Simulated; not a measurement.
# Phonon-limited resistivity of Mg-Sc stack of (100) layers, part 3 of 4

Question: is the lattice of Mg-Sc stack of (100) layers stable, and if so, what are its coupling constant and resistivity?

DFT PBEsol, scalar-relativistic, plane waves, PAW; PAW set soft_1.

So far. Step 5 (Phonons: q 2×2×1, k 6×6×1): Among the solved wavevectors the lowest mode, translations apart, is 58.2 cm⁻¹, so these are real on this k mesh.

### 6. Electron–phonon run: q 2×2×1, k 6×6×1, scattering 8×8×1

The cheapest meshes give a first estimate and the cost of a run.

Contents of input.yaml:

```yaml
crystal:
  lattice:
    - [3.0907896457, 0.0, 0.0]
    - [0.0, 3.0907896457, 0.0]
    - [0.0, 0.0, 28.4434864415]
  atoms:
    - { symbol: Mg, position: [0.0, 0.0, 0.1961753049] }
    - { symbol: Sc, position: [0.5, 0.5, 0.2721828912] }
  periodic: [true, true, false]
kpoints:
  mp_grid: { grid: [6, 6, 1] }
hamiltonian:
  xc: pbesol
  pseudopotentials: { kind: paw, paw: { folder: soft_1 }, xc_functional: pbe }
scf:
  occupations: { method: methfessel_paxton, width: 0.2 }
output:
  eigenvalues: true
phonons:
  method: dfpt
  qmesh: [2, 2, 1]
  temperatures: { t_max: 1000, t_step: 50 }
  qpath:
    path: [[0.0, 0.0, 0.0], [0.0, 0.5, 0.0], [0.5, 0.5, 0.0], [0.0, 0.0, 0.0]]
    npoints: 10
  electrical_resistivity:
    mesh: [8, 8, 1]
    temperatures: [20.0, 50.0, 77.0, 100.0, 150.0, 200.0, 300.0, 400.0, 600.0, 800.0]
  superconductivity: { mesh: [8, 8, 1], eliashberg_equations: false }
  electron_occupations: "off"
```

Started as:

```
> dft run input.yaml --threads 4 --pin off --max-ram 12288MiB --backend cpu --events-out ev --progress --plain --runs-dir out
```

Numbers of over 12 decimals in the logs are rounded to 6 here.

The program printed:

```text
[...]
Crystal: 2 atoms, lattice volume = 271.720 Å³
Basis set: ecut = 420 eV, 5327 PW (Γ), exchange–correlation on 48×48×384 points (8 copies of the dense FFT grid, shifted against one another)
Bands: 15, of which v1, the nominal top of the filled ones, is band 11 counted from 1 (10 counted from 0)
Symmetry: 8 space group operations
k-points: 10 of 36
[...]
SCF iter   1: F=—  HF=-4023.177958 eV  |F-HF|=—  |Δ(HF+E_count)|=         —  Δρ=1.64e-2  dr2=5.53e0  ethr=3.10e-3  ⟨swp⟩=10.4  Hψ=1136  notcnv=0
[...]
SCF iter  15: F=-4022.020144 eV  HF=-4022.020144 eV  |F-HF|=4.12e-10  |Δ(HF+E_count)|=   2.03e-8  S|Δr|=    0.00e0  Δρ=3.34e-8  dr2=8.89e-12  ethr=1.00e-12  ⟨swp⟩=10.5  Hψ=947  notcnv=0
SCF 1 converged in 15 iterations: F = -4022.020144 eV  dr2 = 8.89e-12
[...]
SCF iter   1: F=—  HF=-4023.177958 eV  |F-HF|=—  |Δ(HF+E_count)|=         —  Δρ=1.64e-2  dr2=5.53e0  ethr=3.10e-3  ⟨swp⟩=10.4  Hψ=1136  notcnv=0
[...]
SCF iter  15: F=-4022.020144 eV  HF=-4022.020144 eV  |F-HF|=3.93e-10  |Δ(HF+E_count)|=   2.03e-8  S|Δr|=    0.00e0  Δρ=3.35e-8  dr2=8.98e-12  ethr=1.00e-12  ⟨swp⟩=2.9  Hψ=322  notcnv=0
SCF 2 converged in 15 iterations: F = -4022.020144 eV  dr2 = 8.98e-12
[...]
SCF converged after 15 iterations
[...]
Free energy (F): -4022.020144 eV
[...]
Internal energy: -4022.001853 eV  (E = F + TS)
E sigma→0 (E₀):  -4022.015571 eV
Entropy (-TS):   -0.018292 eV (-9.146 meV/atom)
Fermi energy:    -3.301233 eV
[...]
--- Band table (eV; the first three rows and the last of 10) ---
  k-point 0: bands = [... 7 lower, -31.3977, -8.6430, -6.0049, -3.4698, -3.3021, -2.7547, -0.8188, -0.8188]
  k-point 1: bands = [... 7 lower, -31.3899, -8.1939, -5.5445, -3.2663, -3.2066, -2.4916, -1.0760, -0.7550]
  k-point 2: bands = [... 7 lower, -31.3744, -6.9411, -4.4108, -3.5020, -2.9572, -1.9949, -0.9872, -0.9245]
  k-point 9: bands = [... 7 lower, -31.6300, -4.6887, -3.2816, -3.2816, -1.8250, -0.5476, -0.5476, 0.9157]
[...]
ASR residual: 2.387e-5 → 0.000e0 eV/Å²; symmetrization residual: 2.539e-7 eV/Å²
  ASR residual per site (eV/Å²): 2.39e-5 1.83e-5
  Γ frequencies (cm⁻¹): 0.00 0.00 0.00 171.57 171.57 206.73
--- Phonons (arbitrary-q DFPT): 3 irreducible q on the 2×2×1 mesh ---
[...]
interpolated dispersion: 31 rows × 6 modes
[...]
--- Electrical resistivity: potentials and phonons of a 2×2×1 supercell ---
  scattering by harmonic phonons alone, with no dipole-dipole term; scattering by other electrons, impurities, surfaces and spin disorder is left out, and so is spin–orbit coupling
  the resistivity is that of a variational response, whose dependence on the energy is improved iteratively
  tensors lie in the sheet's plane, the Hall coefficient along its normal; that, the resistivity and the plasma energy are of the whole cell, vacuum included; the cell is 28.443 Å high
  at the Fermi level of each mesh (of a tensor half of its trace):
           mesh   spin    states/(eV spin)  plasma energy (eV)         λ      λ_tr    ħω_log (meV)
          8×8×1                     2.0400              1.9330    1.1803    1.4110           6.436
          4×4×1                     1.8520              0.9983    0.7994    1.0565           9.183
  resistivity on the deck's mesh, µΩ·cm:
     T (K)       trace/2  mesh converged            xx            yy            zz    lowest order   relaxation time
     20.00      5.6552e0              no      5.6551e0      5.6552e0      0.0000e0        1.3107e1          6.3217e0
     50.00      4.3256e1              no      4.3256e1      4.3256e1      0.0000e0        8.4185e1          4.3851e1
     77.00      8.7457e1              no      8.7457e1      8.7457e1      0.0000e0        1.5093e2          8.7539e1
    100.00      1.2631e2              no      1.2631e2      1.2631e2      0.0000e0        2.0261e2          1.2596e2
    150.00      2.0832e2              no      2.0832e2      2.0832e2      0.0000e0        3.0574e2          2.0692e2
    200.00      2.9259e2              no      2.9259e2      2.9259e2      0.0000e0        4.0507e2          2.9028e2
    300.00      4.6198e2              no      4.6198e2      4.6198e2      0.0000e0        6.0711e2          4.5735e2
    400.00      6.3622e2              no      6.3622e2      6.3622e2      0.0000e0        8.1858e2          6.3038e2
    600.00      1.0006e3              no      1.0006e3      1.0006e3      0.0000e0        1.2675e3          9.9220e2
    800.00      1.3834e3              no      1.3834e3      1.3834e3      0.0000e0        1.7386e3          1.3751e3
  sheet resistance at 20 K: 19.88 Ω
  mean free path at 20 K (of a tensor half of its trace): 92.6 nm by what each carries, 73.9 by the Fermi surface alone
  sheet resistance at 50 K: 152.1 Ω
[...]
sheet resistance at 77 K: 307.5 Ω
[...]
sheet resistance at 100 K: 444.1 Ω
[...]
sheet resistance at 150 K: 732.4 Ω
[...]
sheet resistance at 200 K: 1029 Ω
[...]
sheet resistance at 300 K: 1624 Ω
[...]
sheet resistance at 400 K: 2237 Ω
[...]
sheet resistance at 600 K: 3518 Ω
[...]
sheet resistance at 800 K: 4864 Ω
[...]
Hall coefficient in a weak field at 800 K (along the normal): -8.438e-11 m³/C (how far it moves between the two finest meshes is not known); by each state's relaxation time: -1.506e-10 m³/C; by a constant relaxation time: -2.926e-11 m³/C
  the resistivity times a path that all electrons share, by the Fermi surface of the deck's mesh alone (half of the trace): 4.180e-15 Ω·m²
  not converged in the mesh (λ; λ_tr; the resistivity at 20 K by 30.57 %; the resistivity at 50 K by 132.65 %; the resistivity at 77 K by 143.17 %; the resistivity at 100 K by 146.45 %; the resistivity at 150 K by 150.40 %; the resistivity at 200 K by 161.15 %; the resistivity at 300 K by 166.62 %; the resistivity at 400 K by 164.60 %; the resistivity at 600 K by 140.07 %; the resistivity at 800 K by 110.20 %): betwe [...]
  vibrations of 4 cells: unjudged by the run; compare a larger repeat
  the changes of the potential over all sites missed a rigid shift's by 0.85 % (the site terms' by 0.00 %)
  between the force constants' wavevectors the phonons are obtained by Fourier interpolation alone: phonons.electron_occupations is off
--- Superconductivity: potentials and phonons of a 2×2×1 supercell ---
  pairing by harmonic phonons, in the closed forms alone; spin fluctuations are left out, and so is spin–orbit coupling
           mesh         λ    ħω_log (meV)  μ* declared at (meV)
          8×8×1    1.1803           6.436               11.878
          4×4×1    0.7994           9.183               12.279
  λ by the species' shares of the modes' patterns: Mg 0.2778, Sc 0.9025
  transition temperature on the deck's mesh (K), isotropic and anisotropic, restricted to the Fermi surface (FSR) and over the full bandwidth (FBW), and the last with the density of states resolved in a narrower window:
        μ*   McMillan   Allen–Dynes      iso. FSR      iso. FBW    aniso. FSR    aniso. FBW  narrow window
      0.08      7.060         7.881             -             -             -             -              -
      0.10      6.551         7.233             -             -             -             -              -
      0.12      6.046         6.614             -             -             -             -              -
      0.13      5.796         6.315             -             -             -             -              -
      0.14      5.547         6.021             -             -             -             -              -
      0.16      5.056         5.451             -             -             -             -              -
      0.20      4.104         4.376             -             -             -             -              -
  not judged without the Eliashberg equations: between neighbouring meshes, the two finest first, λ moves by 32.27 %
  vibrations of 4 cells: unjudged by the run; compare a larger repeat
[...]
```

It took 44 s on 4 threads of Arm Neoverse V1, shared host; peak memory 1.4 GiB.

Numbers from this step:

```
cell height                          : 28.44 Å
sheet resistance 300K                : 1624 Ω/square, mean in the plane
resistivity at 300 K                 : 462 μΩ cm, mean of the axes, of the whole cell with its vacuum
coupling constant λ                  : 1.18
density of states at the Fermi level : 2.04 states/eV a spin and cell
log mean phonon energy ħω_log        : 6.436 meV
transport coupling constant λ_tr     : 1.411, 1.411, 0 (xx, yy, zz)
Drude plasma energy                  : 1.933, 1.933, 0 eV (xx, yy, zz), of the whole cell with its vacuum
second-moment phonon energy ħω₂      : 11.88 meV
coupling λ by branch                 : 0.585, 0.251, 0.233, 0.0417, 0.0356, 0.034 (branches by rank of frequency)
```

Solved on the 2×2×1 mesh alone; all other wavevectors are interpolated. The phonon branches at the labelled points (cm⁻¹):

| point | branch 1 | branch 2 | branch 3 | branch 4 | branch 5 | branch 6 |
| --- | --- | --- | --- | --- | --- | --- |
| Γ | 0 | 0 | 0 | 172 | 172 | 207 |
| halfway | 24 | 44 | 100 | 150 | 202 | 211 |
| X | 58 | 68 | 116 | 119 | 202 | 251 |
| halfway | 85 | 160 | 164 | 187 | 206 | 245 |
| M | 100 | 189 | 217 | 217 | 239 | 239 |
| halfway | 66 | 127 | 130 | 199 | 201 | 202 |
| Γ | 0 | 0 | 0 | 172 | 172 | 207 |

The phonon branches as a text plot (rows in cm⁻¹):

```
    245 |            *****************
    235 |           *                 **********
    224 |         **                **          **
    214 |       **                **************  **
    204 |***************************  *      ********************
    193 |                           ** ****            **
    183 |  ****                  ******    *******       **
    172 |****                  ** **            **         ******
    162 |    ***                 *                **
    151 |       **            ***                 **
    141 |         **          ***
    131 |           *       **                      ***
    120 |            *******
    110 |         ***         *
     99 |       **                    **********       **
     89 |      *            **   *****          **
     78 |                     ***                 **     **
     68 |    **      *********                      ***
     57 |           *  ***                             **
     47 |  **   **** **                                    ***
     37 |      *  ***                                    **
     26 | *  ** **                                         *****
     16 |  **  *
      5 |******                                               ***
         Γ               X               M                      Γ
```

The Eliashberg function α²F has structure finer than the step of the table below, so its rows give means over 1 meV, whole bins alone (the curve runs from 0.121 to 30.9 meV). Peaks (meV: height): α²F 9.1: 0.533, 15.4: 0.352, 24.9: 0.707, 29.7: 0.174; α²F tr 10.3: 0.743, 15.2: 0.327, 24.9: 0.826.

The Eliashberg function α²F by phonon energy; means over each step:

| phonon energy (meV) | α²F | α²F tr |
| --- | --- | --- |
| 1 | 0.0416 | 0.0400 |
| 2 | 0.0839 | 0.0903 |
| 3 | 0.0986 | 0.140 |
| 4 | 0.0912 | 0.157 |
| 5 | 0.0970 | 0.150 |
| 6 | 0.126 | 0.127 |
| 7 | 0.218 | 0.169 |
| 8 | 0.377 | 0.308 |
| 9 | 0.510 | 0.529 |
| 10 | 0.475 | 0.703 |
| 11 | 0.405 | 0.659 |
| 12 | 0.290 | 0.384 |
| 13 | 0.225 | 0.268 |
| 14 | 0.281 | 0.297 |
| 15 | 0.334 | 0.324 |
| 16 | 0.308 | 0.284 |
| 17 | 0.207 | 0.216 |
| 18 | 0.156 | 0.194 |
| 19 | 0.128 | 0.190 |
| 20 | 0.114 | 0.195 |
| 21 | 0.102 | 0.173 |
| 22 | 0.0830 | 0.128 |
| 23 | 0.0675 | 0.103 |
| 24 | 0.0737 | 0.131 |
| 25 | 0.368 | 0.433 |
| 26 | 0.171 | 0.236 |
| 27 | 0.0836 | 0.120 |
| 28 | 0.0868 | 0.131 |
| 29 | 0.117 | 0.170 |
| 30 | 0.117 | 0.145 |

Of the whole cell with its vacuum, so only the sheet resistance is a property of the layer; the means are those of the plane. Resistivity, by row:

| T (K) | ρ_xx (μΩ cm) | ρ_yy | ρ_zz | ρ by Ziman's lowest order, mean | ρ by relaxation times, mean | within 2 % of the coarser mesh |
| --- | --- | --- | --- | --- | --- | --- |
| 20 | 5.655 | 5.655 | - | 13.11 | 6.322 | no |
| 50 | 43.26 | 43.26 | - | 84.18 | 43.85 | no |
| 77 | 87.46 | 87.46 | - | 150.9 | 87.54 | no |
| 100 | 126.3 | 126.3 | - | 202.6 | 126 | no |
| 150 | 208.3 | 208.3 | - | 305.7 | 206.9 | no |
| 200 | 292.6 | 292.6 | - | 405.1 | 290.3 | no |
| 300 | 462 | 462 | - | 607.1 | 457.4 | no |
| 400 | 636.2 | 636.2 | - | 818.6 | 630.4 | no |
| 600 | 1001 | 1001 | - | 1268 | 992.2 | no |
| 800 | 1383 | 1383 | - | 1739 | 1375 | no |

The cell's resistivity over its height. The sheet resistance, along x by temperature:

| temperature (K) | sheet resistance, along x (Ω/square) |
| --- | --- |
| 20 | 19.9 |
| 50 | 152 |
| 77 | 308 |
| 100 | 444 |
| 150 | 732 |
| 200 | 1029 |
| 300 | 1624 |
| 400 | 2237 |
| 600 | 3518 |
| 800 | 4864 |

Some points of the scattering mesh along the symmetry lines, up to three branches each (those of largest λ), at most 39 rows; the frequencies are those of the scattering step, which can differ from the solved and plainly interpolated ones; single rows converge slowly. Mode couplings:

| q1 | q2 | q3 | branch | ħω (meV) | λ_q | half width (meV) |
| --- | --- | --- | --- | --- | --- | --- |
| 0 | 0.125 | 0 | 1 | 0.97 | 3.69 | 0.0222 |
| 0 | 0.125 | 0 | 2 | 2.62 | 0.157 | 0.00692 |
| 0 | 0.125 | 0 | 3 | 7.45 | 0.34 | 0.121 |
| 0 | 0.375 | 0 | 1 | 5.59 | 0.244 | 0.0488 |
| 0 | 0.375 | 0 | 2 | 7.63 | 0.576 | 0.215 |
| 0 | 0.375 | 0 | 3 | 14.45 | 0.274 | 0.367 |
| 0 | 0.5 | 0 | 1 | 7.22 | 0.381 | 0.127 |
| 0 | 0.5 | 0 | 2 | 8.47 | 1.17 | 0.539 |
| 0 | 0.5 | 0 | 4 | 14.78 | 0.573 | 0.802 |
| 0.125 | 0.5 | 0 | 1 | 9.12 | 0.71 | 0.378 |
| 0.125 | 0.5 | 0 | 2 | 12.34 | 0.209 | 0.204 |
| 0.125 | 0.5 | 0 | 3 | 16.52 | 0.128 | 0.224 |
| 0.375 | 0.5 | 0 | 1 | 11.83 | 0.289 | 0.259 |
| 0.375 | 0.5 | 0 | 5 | 28.03 | 0.0366 | 0.184 |
| 0.375 | 0.5 | 0 | 6 | 29.81 | 0.0357 | 0.203 |
| 0.5 | 0.5 | 0 | 1 | 12.34 | 0.288 | 0.281 |
| 0.5 | 0.5 | 0 | 5 | 29.66 | 0.032 | 0.181 |
| 0.5 | 0.5 | 0 | 6 | 29.66 | 0.032 | 0.181 |
| 0.375 | 0.375 | 0 | 1 | 11.27 | 0.349 | 0.284 |
| 0.375 | 0.375 | 0 | 3 | 23.78 | 0.0497 | 0.18 |
| 0.375 | 0.375 | 0 | 4 | 25.5 | 0.0581 | 0.242 |
| 0.125 | 0.125 | 0 | 1 | 3.86 | 0.174 | 0.0166 |
| 0.125 | 0.125 | 0 | 2 | 7.83 | 0.175 | 0.0689 |
| 0.125 | 0.125 | 0 | 3 | 7.96 | 0.418 | 0.17 |

The Eliashberg function α²F has structure finer than the step of the table below, so its rows give means over 1 meV, whole bins alone (the curve runs from 0.121 to 30.9 meV). Peaks (meV: height): α²F 9.1: 0.533, 15.4: 0.352, 24.9: 0.707, 29.7: 0.174; Mg 24.9: 0.529, 29.7: 0.168; Sc 9.1: 0.484, 15.4: 0.290, 24.9: 0.178.

Table of Eliashberg function α²F by phonon energy; means over each step:

| phonon energy (meV) | α²F | Mg | Sc |
| --- | --- | --- | --- |
| 1 | 0.0416 | 0.0140 | 0.0276 |
| 2 | 0.0839 | 0.0279 | 0.0561 |
| 3 | 0.0986 | 0.0314 | 0.0672 |
| 4 | 0.0912 | 0.0268 | 0.0644 |
| 5 | 0.0970 | 0.0252 | 0.0718 |
| 6 | 0.126 | 0.0261 | 0.0994 |
| 7 | 0.218 | 0.0338 | 0.184 |
| 8 | 0.377 | 0.0460 | 0.331 |
| 9 | 0.510 | 0.0470 | 0.463 |
| 10 | 0.475 | 0.0390 | 0.436 |
| 11 | 0.405 | 0.0321 | 0.373 |
| 12 | 0.290 | 0.0264 | 0.264 |
| 13 | 0.225 | 0.0322 | 0.193 |
| 14 | 0.281 | 0.0403 | 0.241 |
| 15 | 0.334 | 0.0543 | 0.280 |
| 16 | 0.308 | 0.0595 | 0.248 |
| 17 | 0.207 | 0.0463 | 0.161 |
| 18 | 0.156 | 0.0410 | 0.115 |
| 19 | 0.128 | 0.0383 | 0.0899 |
| 20 | 0.114 | 0.0375 | 0.0760 |
| 21 | 0.102 | 0.0433 | 0.0589 |
| 22 | 0.0830 | 0.0428 | 0.0402 |
| 23 | 0.0675 | 0.0405 | 0.0270 |
| 24 | 0.0737 | 0.0457 | 0.0280 |
| 25 | 0.368 | 0.258 | 0.110 |
| 26 | 0.171 | 0.122 | 0.0497 |
| 27 | 0.0836 | 0.0698 | 0.0138 |
| 28 | 0.0868 | 0.0795 | 0.00731 |
| 29 | 0.117 | 0.111 | 0.00613 |
| 30 | 0.117 | 0.114 | 0.00356 |

λ by element:

| share in the modes' patterns | λ |
| --- | --- |
| Mg | 0.2778 |
| Sc | 0.9025 |

Largest shares of lambda; single rows converge slowly. Strongest modes:

| q1 | q2 | q3 | star | branch | ħω (meV) | λ_q | half width (meV) |
| --- | --- | --- | --- | --- | --- | --- | --- |
| 0 | 0.125 | 0 | 4 | 1 | 0.968 | 3.688 | 0.02215 |
| 0.125 | 0.25 | 0 | 8 | 3 | 13.48 | 0.4668 | 0.5435 |
| 0 | 0.25 | 0 | 4 | 1 | 2.949 | 0.9334 | 0.05201 |
| 0.125 | 0.375 | 0 | 8 | 1 | 8.325 | 0.4527 | 0.2011 |
| 0.125 | 0.375 | 0 | 8 | 2 | 11.15 | 0.3936 | 0.3135 |
| 0.125 | -0.5 | 0 | 4 | 1 | 9.117 | 0.7105 | 0.3785 |
| 0.25 | 0.375 | 0 | 8 | 1 | 9.87 | 0.3494 | 0.2181 |
| 0 | -0.5 | 0 | 2 | 2 | 8.474 | 1.172 | 0.5393 |

300 K. Cumulative share of the conductivity, along x against mean free path:

| mean free path (nm) | cumulative share of the conductivity, along x |
| --- | --- |
| 0.112 | 0.00217 |
| 0.126 | 0.00239 |
| 0.141 | 0.00249 |
| 0.159 | 0.00300 |
| 0.178 | 0.00380 |
| 0.200 | 0.00453 |
| 0.224 | 0.00536 |
| 0.251 | 0.0118 |
| 0.282 | 0.0289 |
| 0.316 | 0.0404 |
| 0.355 | 0.0553 |
| 0.398 | 0.0674 |
| 0.447 | 0.0812 |
| 0.501 | 0.101 |
| 0.562 | 0.127 |
| 0.631 | 0.157 |
| 0.708 | 0.211 |
| 0.794 | 0.248 |
| 0.891 | 0.295 |
| 1 | 0.343 |
| 1.12 | 0.417 |
| 1.26 | 0.421 |
| 1.41 | 0.455 |
| 1.58 | 0.583 |
| 1.78 | 0.826 |

Resistivity by mesh:

| mesh | T (K) | mean rho (μΩ cm) |
| --- | --- | --- |
| 8x8x1 | 20 | 5.655 |
| 8x8x1 | 300 | 462 |
| 8x8x1 | 800 | 1383 |
| 4x4x1 | 20 | 7.384 |
| 4x4x1 | 300 | 1232 |
| 4x4x1 | 800 | 2908 |

No LO-TO term; unit eigenvectors of the mass-weighted matrix. The modes at Γ (shares of kinetic energy by element, %):

| mode | frequency (cm⁻¹) | symmetry | Mg % | Sc % |
| --- | --- | --- | --- | --- |
| 1 | 0.0 | unnamed | 35 | 65 |
| 2 | 0.0 | unnamed | 35 | 65 |
| 3 | 0.0 | unnamed | 35 | 65 |
| 4 | 171.6 | E | 65 | 35 |
| 5 | 171.6 | E | 65 | 35 |
| 6 | 206.7 | A1 | 65 | 35 |

Displacements in mode 5 (171.6 cm⁻¹), the largest set to 1:
```
Mg1  1.00  0.00  0.00
Sc2 -0.54  0.00  0.00
```

Displacements in mode 6 (206.7 cm⁻¹), the largest set to 1:
```
Mg1  0.00  0.00  1.00
Sc2  0.00  0.00 -0.54
```

Harmonic. Thermo, by row:

| T (K) | F_vib (meV/atom) | S (J/mol-atom/K) | C_V (J/mol-atom/K) |
| --- | --- | --- | --- |
| 0 | 27.69 | 0 | 0 |
| 50 | 26.56 | 5.639 | 8.464 |
| 100 | 21.36 | 14.42 | 16.89 |
| 150 | 11.84 | 22.08 | 20.64 |
| 200 | -1.27 | 28.28 | 22.33 |
| 250 | -17.28 | 33.36 | 23.2 |
| 300 | -35.71 | 37.64 | 23.7 |
| 350 | -56.19 | 41.32 | 24.01 |
| 400 | -78.45 | 44.54 | 24.22 |
| 450 | -102.3 | 47.4 | 24.36 |
| 500 | -127.5 | 49.98 | 24.46 |
| 550 | -154.1 | 52.31 | 24.54 |
| 600 | -181.7 | 54.45 | 24.6 |
| 650 | -210.4 | 56.42 | 24.65 |
| 700 | -240.2 | 58.25 | 24.68 |
| 750 | -270.8 | 59.95 | 24.71 |
| 800 | -302.3 | 61.55 | 24.74 |
| 850 | -334.6 | 63.05 | 24.76 |
| 900 | -367.6 | 64.46 | 24.77 |
| 950 | -401.4 | 65.8 | 24.79 |
| 1000 | -435.8 | 67.07 | 24.8 |

By its own test the run is not converged in the mesh. λ = 1.18 and 1624 Ω per square at 300 K. The run's own test puts 167 % between its two finest meshes on the component of the resistivity at 300 K that moves most, so it is not converged. By the run's own test λ moves by 32 % between its two finest scattering meshes.

(Continued in part 4 of 4.)

[Logs are printed without paths, hosts, clocks, repeated set-up lines and the standing remarks that a program may print on its own settings, such as how far it seeks lower states.]

[Hosts, paths, dates, database ids (printed as entryN), source tags and the programs' standing remarks are cut or masked in the printed files.]
